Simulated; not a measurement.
# Li2O (111) on Al(111): work function and capacitance, part 7 of 7

Aim: how a film of Li2O (111) changes the work function of Al(111), and how thick it looks to a field.

Plane-wave DFT, PBE-D3(BJ), built-in PAW.

So far, work function, upper face (eV): step 2 (the bare metal) 4.06; step 3 (25 atoms, units 1) 2.96; step 8 (34 atoms, units 2) 2.81; step 13 (43 atoms, units 3) 2.79.

### Step 14. Single point, 43 atoms, units 3, field 0.1 V/Å

input.yaml reads:

```yaml
crystal:
  lattice:
    - [5.6583213037, 7.0e-10, 0.0]
    - [-2.8291606525, 4.9002499914, 0.0]
    - [0.0, 0.0, 33.8433926076]
  atoms:
    - { symbol: Al, position: [0.0, 0.0, 0.2659307861] }
    - { symbol: Al, position: [0.0, 0.5, 0.2659307861] }
    - { symbol: Al, position: [0.5, 0.0, 0.2659307861] }
    - { symbol: Al, position: [0.5, 0.5, 0.2659307861] }
    - { symbol: Al, position: [0.3333333333, 0.1666666667, 0.3356972058] }
    - { symbol: Al, position: [0.3333333333, 0.6666666667, 0.3356972058] }
    - { symbol: Al, position: [0.8333333333, 0.1666666667, 0.3356972058] }
    - { symbol: Al, position: [0.8333333333, 0.6666666667, 0.3356972058] }
    - { symbol: Al, position: [0.1666666667, 0.3333333333, 0.4030192768] }
    - { symbol: Al, position: [0.1628016858, 0.8318547381, 0.4024189664] }
    - { symbol: Al, position: [0.6690530523, 0.3371983142, 0.4024189664] }
    - { symbol: Al, position: [0.6681452619, 0.8309469477, 0.4024189664] }
    - { symbol: Al, position: [-0.005324472, 0.000236485, 0.4723925991] }
    - { symbol: Al, position: [0.005560957, 0.505324472, 0.4723925991] }
    - { symbol: Al, position: [0.5, 0.0, 0.4666935226] }
    - { symbol: Al, position: [0.499763515, 0.494439043, 0.4723925991] }
    - { symbol: Li, position: [0.1666666667, 0.3333333333, 0.5467014092] }
    - { symbol: Li, position: [0.5, 0.0, 0.5474874023] }
    - { symbol: Li, position: [0.8333333333, 0.6666666667, 0.5466416246] }
    - { symbol: O, position: [0.1652886173, 0.6654574629, 0.5657159724] }
    - { symbol: O, position: [0.5001688456, 0.3347113827, 0.5657159724] }
    - { symbol: O, position: [0.8345425371, -0.0001688456, 0.5657159724] }
    - { symbol: Li, position: [0.1653892505, -0.0001121258, 0.5846022286] }
    - { symbol: Li, position: [0.5001121258, 0.6655013762, 0.5846022286] }
    - { symbol: Li, position: [0.8344986238, 0.3346107495, 0.5846022286] }
    - { symbol: Li, position: [0.1665399932, 0.6665648235, 0.6236560001] }
    - { symbol: Li, position: [0.5000248303, 0.3334600068, 0.6236560001] }
    - { symbol: Li, position: [0.8334351765, -2.48303e-05, 0.6236560001] }
    - { symbol: O, position: [0.166830317, 2.62511e-05, 0.6426463041] }
    - { symbol: O, position: [0.4999737489, 0.6668040659, 0.6426463041] }
    - { symbol: O, position: [0.8331959341, 0.333169683, 0.6426463041] }
    - { symbol: Li, position: [0.1666666667, 0.3333333333, 0.6617761816] }
    - { symbol: Li, position: [0.5, 0.0, 0.6617668301] }
    - { symbol: Li, position: [0.8333333333, 0.6666666667, 0.6617778199] }
    - { symbol: Li, position: [0.1667476131, 1.09605e-05, 0.7004316843] }
    - { symbol: Li, position: [0.4999890395, 0.6667366526, 0.7004316843] }
    - { symbol: Li, position: [0.8332633474, 0.3332523869, 0.7004316843] }
    - { symbol: O, position: [0.1666666667, 0.3333333333, 0.7201936959] }
    - { symbol: O, position: [0.5, 0.0, 0.7202100132] }
    - { symbol: O, position: [0.8333333333, 0.6666666667, 0.7201908879] }
    - { symbol: Li, position: [0.1666380386, 0.666641645, 0.7379549582] }
    - { symbol: Li, position: [0.5000036064, 0.3333619614, 0.7379549582] }
    - { symbol: Li, position: [0.833358355, -3.6064e-06, 0.7379549582] }
kpoints:
  mp_grid: { grid: [6, 6, 1] }
hamiltonian:
  xc: pbe
  dispersion: d3bj
scf:
  occupations: { method: fermi_dirac, width: 0.1 }
  convergence: { dr2_threshold: 1.0e-10 }
efield:
  axis: 3
  dipole_correction: true
  ramp_position: 0.97
  ramp_width: 0.06
  amplitude: 0.1
output:
  write_potential: true
  write_density: true
  volumetric_format: npy
```

Run with:

```bash
dft run input.yaml --threads 4 --pin off --max-ram 8192MiB --backend cpu --events-out ev --progress --plain --runs-dir out
```

Numbers of over 12 decimals in the logs are rounded to 6 here.

The program printed:

```text
[...]
Crystal: 43 atoms, lattice volume = 938.382 Å³
Basis set: ecut = 420 eV, 18329 PW (Γ)
Bands: 121, of which v1, the nominal top of the filled ones, is band 78 counted from 1 (77 counted from 0)
Symmetry: 3 space group operations
[...]
k-points: 8 of 36 (time reversal used)
[...]
k-point 0: bands = [... 74 lower, 0.1596, 0.3949, 0.3949, 1.1746, 1.3419, 1.4717, 1.4847, 1.4847, ... 39 higher]
  k-point 1: bands = [... 74 lower, 0.3232, 0.3368, 0.3776, 0.7688, 0.8991, 1.3116, 1.3599, 2.0059, ... 39 higher]
  k-point 2: bands = [... 74 lower, 0.5874, 0.6383, 1.1615, 1.7040, 1.7791, 1.7908, 2.2056, 2.3270, ... 39 higher]
  k-point 7: bands = [... 74 lower, 0.2371, 0.8387, 0.8487, 1.9330, 2.6670, 2.7194, 2.7940, 3.4041, ... 39 higher]
[key lines of the parts left out:]
SCF converged after 26 iterations
Free energy (F): -17424.820897 eV
Fermi energy:    1.521719 eV
Dipole field:    D = 0.084198 V/Å  (p = 0.436634 e·Å, saw-weighted, corrected)
```

Elapsed: 3.4 min, on 4 threads of Arm Neoverse N1, shared host; peak memory 2.7 GiB.

The dipole is 0.437 e·Å.

### Step 15. Atoms held, 43 atoms, units 3, field -0.1 V/Å

input.yaml, as its differences from that of step 14:

```diff
@@ -62,3 +62,3 @@
   ramp_width: 0.06
-  amplitude: 0.1
+  amplitude: -0.1
 output:
```

The program printed:

```text
[...]
Crystal: 43 atoms, lattice volume = 938.382 Å³
Basis set: ecut = 420 eV, 18329 PW (Γ)
Bands: 121, of which v1, the nominal top of the filled ones, is band 78 counted from 1 (77 counted from 0)
Symmetry: 3 space group operations
[...]
k-points: 8 of 36 (time reversal used)
[...]
k-point 0: bands = [... 74 lower, 0.1533, 0.2828, 0.2828, 1.3630, 1.5347, 1.6638, 1.6758, 1.6758, ... 39 higher]
  k-point 1: bands = [... 74 lower, 0.3327, 0.5126, 0.5646, 0.9597, 1.0880, 1.5035, 1.5518, 2.1992, ... 39 higher]
  k-point 2: bands = [... 74 lower, 0.7743, 0.8248, 1.3527, 1.8999, 1.9725, 1.9825, 2.3979, 2.5204, ... 39 higher]
  k-point 7: bands = [... 74 lower, 0.3814, 1.0274, 1.0418, 2.1244, 2.8653, 2.9180, 2.9940, 3.5956, ... 39 higher]
[key lines of the parts left out:]
SCF converged after 24 iterations
Free energy (F): -17424.784164 eV
Fermi energy:    1.714180 eV
Dipole field:    D = -0.013332 V/Å  (p = -0.069137 e·Å, saw-weighted, corrected)
```

Elapsed: 3.1 min, on 4 threads; peak memory 2.7 GiB; 11 min of CPU time.

The dipole is -0.0691 e·Å.

### Step 16. Field on, atoms free, 43 atoms, units 3, field 0.1 V/Å

The same pair of relaxations in the field for this thickness.

input.yaml, as its differences from that of step 15:

```diff
@@ -62,3 +62,7 @@
   ramp_width: 0.06
-  amplitude: -0.1
+  amplitude: 0.1
+relax:
+  f_tol: 0.001
+  max_steps: 60
+  constraints: [{ sites: [0, 1, 2, 3, 4, 5, 6, 7] }]
 output:
```

The program printed:

```text
[...]
Crystal: 43 atoms, lattice volume = 938.382 Å³
Basis set: ecut = 420 eV, 18329 PW (Γ), exchange–correlation on 80×80×480 points (8 copies of the dense FFT grid, shifted against one another)
Bands: 121, of which v1, the nominal top of the filled ones, is band 78 counted from 1 (77 counted from 0)
Symmetry: 3 space group operations
[...]
- { symbol: Li, position: [0.833277, 0.333268, 0.700250] }
    - { symbol: O, position: [0.166667, 0.333333, 0.719895] }
    - { symbol: O, position: [0.500000, -1.5223632326230524e-19, 0.719912] }
    - { symbol: O, position: [0.833333, 0.666667, 0.719892] }
    - { symbol: Li, position: [0.166648, 0.666651, 0.737855] }
    - { symbol: Li, position: [0.500002, 0.333352, 0.737855] }
    - { symbol: Li, position: [0.833349, -2.1803988576771045e-6, 0.737855] }
[key lines of the parts left out:]
SCF converged after 8 iterations
Free energy (F): -17424.821553 eV
Fermi energy:    1.579164 eV
Dipole field:    D = 0.088960 V/Å  (p = 0.461331 e·Å, saw-weighted, corrected)
```

Run time: 6.8 min. Hardware: 4 threads; peak memory 2.6 GiB.

The relaxation took 6 steps and lowered the energy by 0.0012 eV; the largest force on the free atoms ends at 1.5e-4 eV/Å.

The dipole is 0.461 e·Å.

### Step 17. Relaxing in the field, 43 atoms, units 3, field -0.1 V/Å

The opposite sign, again from the field-free geometry; the difference of the two cancels what relaxes without a field.

input.yaml, as its differences from that of step 16:

```diff
@@ -62,3 +62,3 @@
   ramp_width: 0.06
-  amplitude: 0.1
+  amplitude: -0.1
 relax:
```

The program printed:

```text
[...]
Crystal: 43 atoms, lattice volume = 938.382 Å³
Basis set: ecut = 420 eV, 18329 PW (Γ), exchange–correlation on 80×80×480 points (8 copies of the dense FFT grid, shifted against one another)
Bands: 121, of which v1, the nominal top of the filled ones, is band 78 counted from 1 (77 counted from 0)
Symmetry: 3 space group operations
[...]
- { symbol: Li, position: [0.833283, 0.333274, 0.700714] }
    - { symbol: O, position: [0.166667, 0.333333, 0.720595] }
    - { symbol: O, position: [0.500000, 2.0514654340334752e-19, 0.720611] }
    - { symbol: O, position: [0.833333, 0.666667, 0.720593] }
    - { symbol: Li, position: [0.166646, 0.666649, 0.738157] }
    - { symbol: Li, position: [0.500003, 0.333354, 0.738157] }
    - { symbol: Li, position: [0.833351, -3.1097091160537105e-6, 0.738157] }
[key lines of the parts left out:]
SCF converged after 8 iterations
Free energy (F): -17424.784854 eV
Fermi energy:    1.654684 eV
Dipole field:    D = -0.018203 V/Å  (p = -0.094398 e·Å, saw-weighted, corrected)
```

Elapsed: 6 min, on 4 threads; peak memory 2.6 GiB; 22 min of CPU time.

The relaxation took 5 steps and lowered the energy by 0.0013 eV; the largest force on the free atoms ends at 9.6e-4 eV/Å.

The dipole is -0.0944 e·Å.

### Step 18. Work function against thickness

This step: plane-wave DFT, PBE-D3(BJ), built-in PAW; work function against the film's thickness.

The runs are now put side by side.

Table of work function, upper face by units of the film:

```
units of the film  work function, upper face (eV)
             0.00                            4.06
             1.00                            2.96
             2.00                            2.81
             3.00                            2.79
```

The dipole along the normal by units of the film:

```
units of the film  dipole along the normal (e·Å)
             0.00                       -0.00103
             1.00                          0.160
             2.00                          0.180
             3.00                          0.184
```

### Step 19. The same run with other settings

This step: plane-wave DFT, PBE-D3(BJ), built-in PAW.

System of this step: 1 unit of Li2O (111) on Al(111). The cell holds 25 atoms: 16 Al, 6 Li and 3 O. Its edges and angles: a = 4.527 Å, b = 4.527 Å, c = 22.807 Å, α = 90.0°, β = 90.0°, γ = 120.0°. Regions: metal, 16 atoms (16 Al); film, 9 atoms (6 Li and 3 O). Vacuum lies along c.

An input spoilt on purpose, to show how the run answers: it repeats the earlier run at 0.1 V/Å, 1 unit with crystal.lattice to [[4.52665704, 0.0, 0.0], [-2.26332852, 3.92019999, 0.0], [0.0, 0.0, 22.8069409]], and scf.max_iter set to 100.

input.yaml reads:

```yaml
crystal:
  lattice:
    - [4.52665704, 0.0, 0.0]
    - [-2.26332852, 3.92019999, 0.0]
    - [0.0, 0.0, 22.8069409]
  atoms:
    - { symbol: Al, position: [0.0, 0.0, 0.3156933686] }
    - { symbol: Al, position: [0.0, 0.5, 0.3156933686] }
    - { symbol: Al, position: [0.5, 0.0, 0.3156933686] }
    - { symbol: Al, position: [0.5, 0.5, 0.3156933686] }
    - { symbol: Al, position: [0.3333333333, 0.1666666667, 0.3985149042] }
    - { symbol: Al, position: [0.3333333333, 0.6666666667, 0.3985149042] }
    - { symbol: Al, position: [0.8333333333, 0.1666666667, 0.3985149042] }
    - { symbol: Al, position: [0.8333333333, 0.6666666667, 0.3985149042] }
    - { symbol: Al, position: [0.1666666667, 0.3333333333, 0.4785902966] }
    - { symbol: Al, position: [0.1629161861, 0.8318006242, 0.4778720103] }
    - { symbol: Al, position: [0.6688844381, 0.3370838139, 0.4778720103] }
    - { symbol: Al, position: [0.6681993758, 0.8311155619, 0.4778720103] }
    - { symbol: Al, position: [-0.0051711163, 0.0002053495, 0.561078178] }
    - { symbol: Al, position: [0.0053764658, 0.5051711163, 0.561078178] }
    - { symbol: Al, position: [0.5, 0.0, 0.5543929702] }
    - { symbol: Al, position: [0.4997946505, 0.4946235342, 0.561078178] }
    - { symbol: Li, position: [0.1666666667, 0.3333333333, 0.6501075592] }
    - { symbol: Li, position: [0.5, 0.0, 0.6510348652] }
    - { symbol: Li, position: [0.8333333333, 0.6666666667, 0.6500180403] }
    - { symbol: O, position: [0.1653795454, 0.6655401226, 0.673774778] }
    - { symbol: O, position: [0.5001605771, 0.3346204546, 0.673774778] }
    - { symbol: O, position: [0.8344598774, -0.0001605771, 0.673774778] }
    - { symbol: Li, position: [0.1650960822, -0.0001709525, 0.6945348555] }
    - { symbol: Li, position: [0.5001709525, 0.6652670347, 0.6945348555] }
    - { symbol: Li, position: [0.8347329653, 0.3349039178, 0.6945348555] }
kpoints:
  mp_grid: { grid: [6, 6, 1] }
hamiltonian:
  xc: pbe
  dispersion: d3bj
scf:
  occupations: { method: fermi_dirac, width: 0.1 }
  convergence: { dr2_threshold: 1.0e-10 }
  max_iter: 100
efield:
  axis: 3
  dipole_correction: true
  ramp_position: 0.97
  ramp_width: 0.06
  amplitude: 0.1
output:
  write_potential: true
  write_density: true
  volumetric_format: npy
```

The program printed:

```text
[...]
Crystal: 25 atoms, lattice volume = 404.718 Å³
Basis set: ecut = 420 eV, 7907 PW (Γ)
Bands: 67, of which v1, the nominal top of the filled ones, is band 42 counted from 1 (41 counted from 0)
Symmetry: 3 space group operations
[...]
k-points: 8 of 36 (time reversal used)
[...]
SCF iter   1: F=—  HF=-11522.088316 eV  |F-HF|=—  |Δ(HF+E_count)|=         —  Δρ=1.02e-1  dr2=1.56e2  ethr=3.10e-3  p=0.122 e·Å  D=5.44e-2 V/Å  ΔV_dip=-1.24 eV  dr2_dipole=3.89e1  V_vac-E_F(+/−)=12.63/11.79 eV  ⟨swp⟩=14.8  Hψ=4749  notcnv=0  defer=59
[...]
SCF iter  18: F=-11490.866421 eV  HF=-11490.866421 eV  |F-HF|=1.58e-10  |Δ(HF+E_count)|=  5.40e-10  Δρ=8.60e-8  dr2=2.53e-11  ethr=1.00e-12  p=0.297 e·Å  D=1.33e-1 V/Å  ΔV_dip=-3.03 eV  dr2_dipole=8.29e-15  V_vac-E_F(+/−)=2.66/3.62 eV  ⟨swp⟩=27.6  Hψ=4894  notcnv=0
SCF 1 converged in 18 iterations: F = -11490.866421 eV  dr2 = 2.53e-11
[...]
SCF converged after 18 iterations
Free energy (F): -11490.866421 eV
[...]
Internal energy: -11490.657074 eV  (E = F + TS)
E sigma→0 (E₀):  -11490.761748 eV
Entropy (-TS):   -0.209347 eV (-8.374 meV/atom)
Fermi energy:    4.988071 eV
Dipole field:    D = 0.133013 V/Å  (p = 0.297499 e·Å, saw-weighted, corrected)
Work function:   not extracted (applied field tilts the vacuum); planar V_es + V_field profile in the machine report
[...]
--- Band table (eV; the first three rows and the last of 8) ---
  k-point 0: bands = [... 38 lower, 2.8133, 2.8941, 2.8941, 4.0481, 5.2147, 5.4900, 5.4900, 5.7615, ... 21 higher]
  k-point 1: bands = [... 38 lower, 3.7395, 3.8038, 4.0760, 4.2632, 4.5302, 4.8006, 4.9042, 5.6104, ... 21 higher]
  k-point 2: bands = [... 38 lower, 4.1168, 4.3497, 4.6836, 4.8855, 5.3329, 5.3683, 5.7467, 6.0754, ... 21 higher]
  k-point 7: bands = [... 38 lower, 2.8777, 4.0372, 4.1033, 6.1791, 6.2346, 6.2588, 7.2315, 8.2796, ... 21 higher]
```

The job ended after 32 s (4 threads; peak memory 0.94 GiB).

```
                     quantity  this run  earlier run  difference
dipole along the normal (e·Å)    0.2975       0.3617      -0.064
```

It moves by -0.0642 e·Å.

The fault (a lattice far too small) shows in the results, which are not taken further.

### Step 20. Varying the input

Another changed input: it repeats the earlier run at 0.1 V/Å, 1 unit with efield.amplitude from 0.1 to -0.1 and efield.dipole_correction from true to false.

input.yaml, as its differences from that of step 19:

```diff
@@ -2,5 +2,5 @@
   lattice:
-    - [4.52665704, 0.0, 0.0]
-    - [-2.26332852, 3.92019999, 0.0]
-    - [0.0, 0.0, 22.8069409]
+    - [5.6583213037, 7.0e-10, 0.0]
+    - [-2.8291606525, 4.9002499914, 0.0]
+    - [0.0, 0.0, 28.5086761203]
   atoms:
@@ -39,9 +39,8 @@
   convergence: { dr2_threshold: 1.0e-10 }
-  max_iter: 100
 efield:
   axis: 3
-  dipole_correction: true
+  dipole_correction: false
   ramp_position: 0.97
   ramp_width: 0.06
-  amplitude: 0.1
+  amplitude: -0.1
 output:
```

The program printed:

```text
[...]
Crystal: 25 atoms, lattice volume = 790.465 Å³
Basis set: ecut = 420 eV, 15479 PW (Γ)
Bands: 67, of which v1, the nominal top of the filled ones, is band 42 counted from 1 (41 counted from 0)
Symmetry: 3 space group operations
[...]
k-points: 8 of 36 (time reversal used)
[...]
SCF iter   1: F=—  HF=-11541.217675 eV  |F-HF|=—  |Δ(HF+E_count)|=         —  Δρ=3.10e-3  dr2=3.76e0  ethr=1.77e-3  p=0.203 e·Å  V_vac-E_F(+/−)=1.85/4.59 eV  ⟨swp⟩=10.8  Hψ=3372  notcnv=0  defer=12
[...]
SCF iter  11: F=-11541.069803 eV  HF=-11541.069803 eV  |F-HF|=3.64e-12  |Δ(HF+E_count)|=  9.82e-11  Δρ=2.75e-8  dr2=6.84e-12  ethr=1.00e-12  p=-0.077 e·Å  V_vac-E_F(+/−)=2.11/4.70 eV  ⟨swp⟩=27.6  Hψ=2422  notcnv=0
SCF 1 converged in 11 iterations: F = -11541.069803 eV  dr2 = 6.84e-12
[...]
SCF converged after 11 iterations
Free energy (F): -11541.069803 eV
[...]
Internal energy: -11540.823371 eV  (E = F + TS)
E sigma→0 (E₀):  -11540.946587 eV
Entropy (-TS):   -0.246431 eV (-9.857 meV/atom)
Fermi energy:    1.101417 eV
Dipole field:    D = -0.017727 V/Å  (p = -0.077439 e·Å, saw-weighted)
Work function:   not extracted (applied field tilts the vacuum); planar V_es + V_field profile in the machine report
[...]
--- Band table (eV; the first three rows and the last of 8) ---
  k-point 0: bands = [... 38 lower, -0.5137, -0.1888, -0.1888, 0.6742, 0.9256, 1.0548, 1.0690, 1.0690, ... 21 higher]
  k-point 1: bands = [... 38 lower, -0.2489, -0.0795, -0.0181, 0.3526, 0.4950, 0.8335, 0.9444, 1.5952, ... 21 higher]
  k-point 2: bands = [... 38 lower, 0.1882, 0.2396, 0.7566, 1.2617, 1.3609, 1.3769, 1.7939, 1.9130, ... 21 higher]
  k-point 7: bands = [... 38 lower, -0.1813, 0.4205, 0.4360, 1.5169, 2.2488, 2.2999, 2.3766, 2.9776, ... 21 higher]
```

Wall time 31 s (4 threads); peak memory 1.5 GiB.

```
                     quantity  this run  earlier run  difference
dipole along the normal (e·Å)  -0.07744       0.3617       -0.44
```

The applied field differs between the two, so the dipoles differ in any case.

With the dipole correction off, the periodic images add a field of their own to the typed one.

These numbers are not those of the isolated slab.

### Step 21. Summary of results

```json
{
  "work function of the strained metal": "4.06 eV",
  "work function with 1 unit": "2.96 eV",
  "work function with 2 units": "2.81 eV",
  "work function with 3 units": "2.79 eV"
}
```

What this shows: The thickest film changes the work function by -1.27 eV, to 2.79 eV; no ε of the film was obtained. The change is set by the first layers and then levels off. A fall is what compression of the metal's electron tail, or electrons passing from film to metal, would give. In some field runs the program warns of electrons in the vacuum, so the response of those films is left out. Film thickness counts from the metal's top layer to the film's top atom, and the fit includes the thinnest film, which has no interior. The metal is strained by -1.2 % against its tabulated lattice to fit the film, and one registry was run.

[Logs are printed without paths, hosts, clocks, repeated set-up lines and the standing remarks that a program may print on its own settings, such as how far it seeks lower states.]

[Hosts, paths, dates, database ids (printed as entryN), source tags and the programs' standing remarks are cut or masked in the printed files.]

[Maps of the electrostatic potential energy from the program leave out the sawtooth potential of an applied field or a dipole correction, so their vacuum need not be flat; planar profiles and work functions include it.]
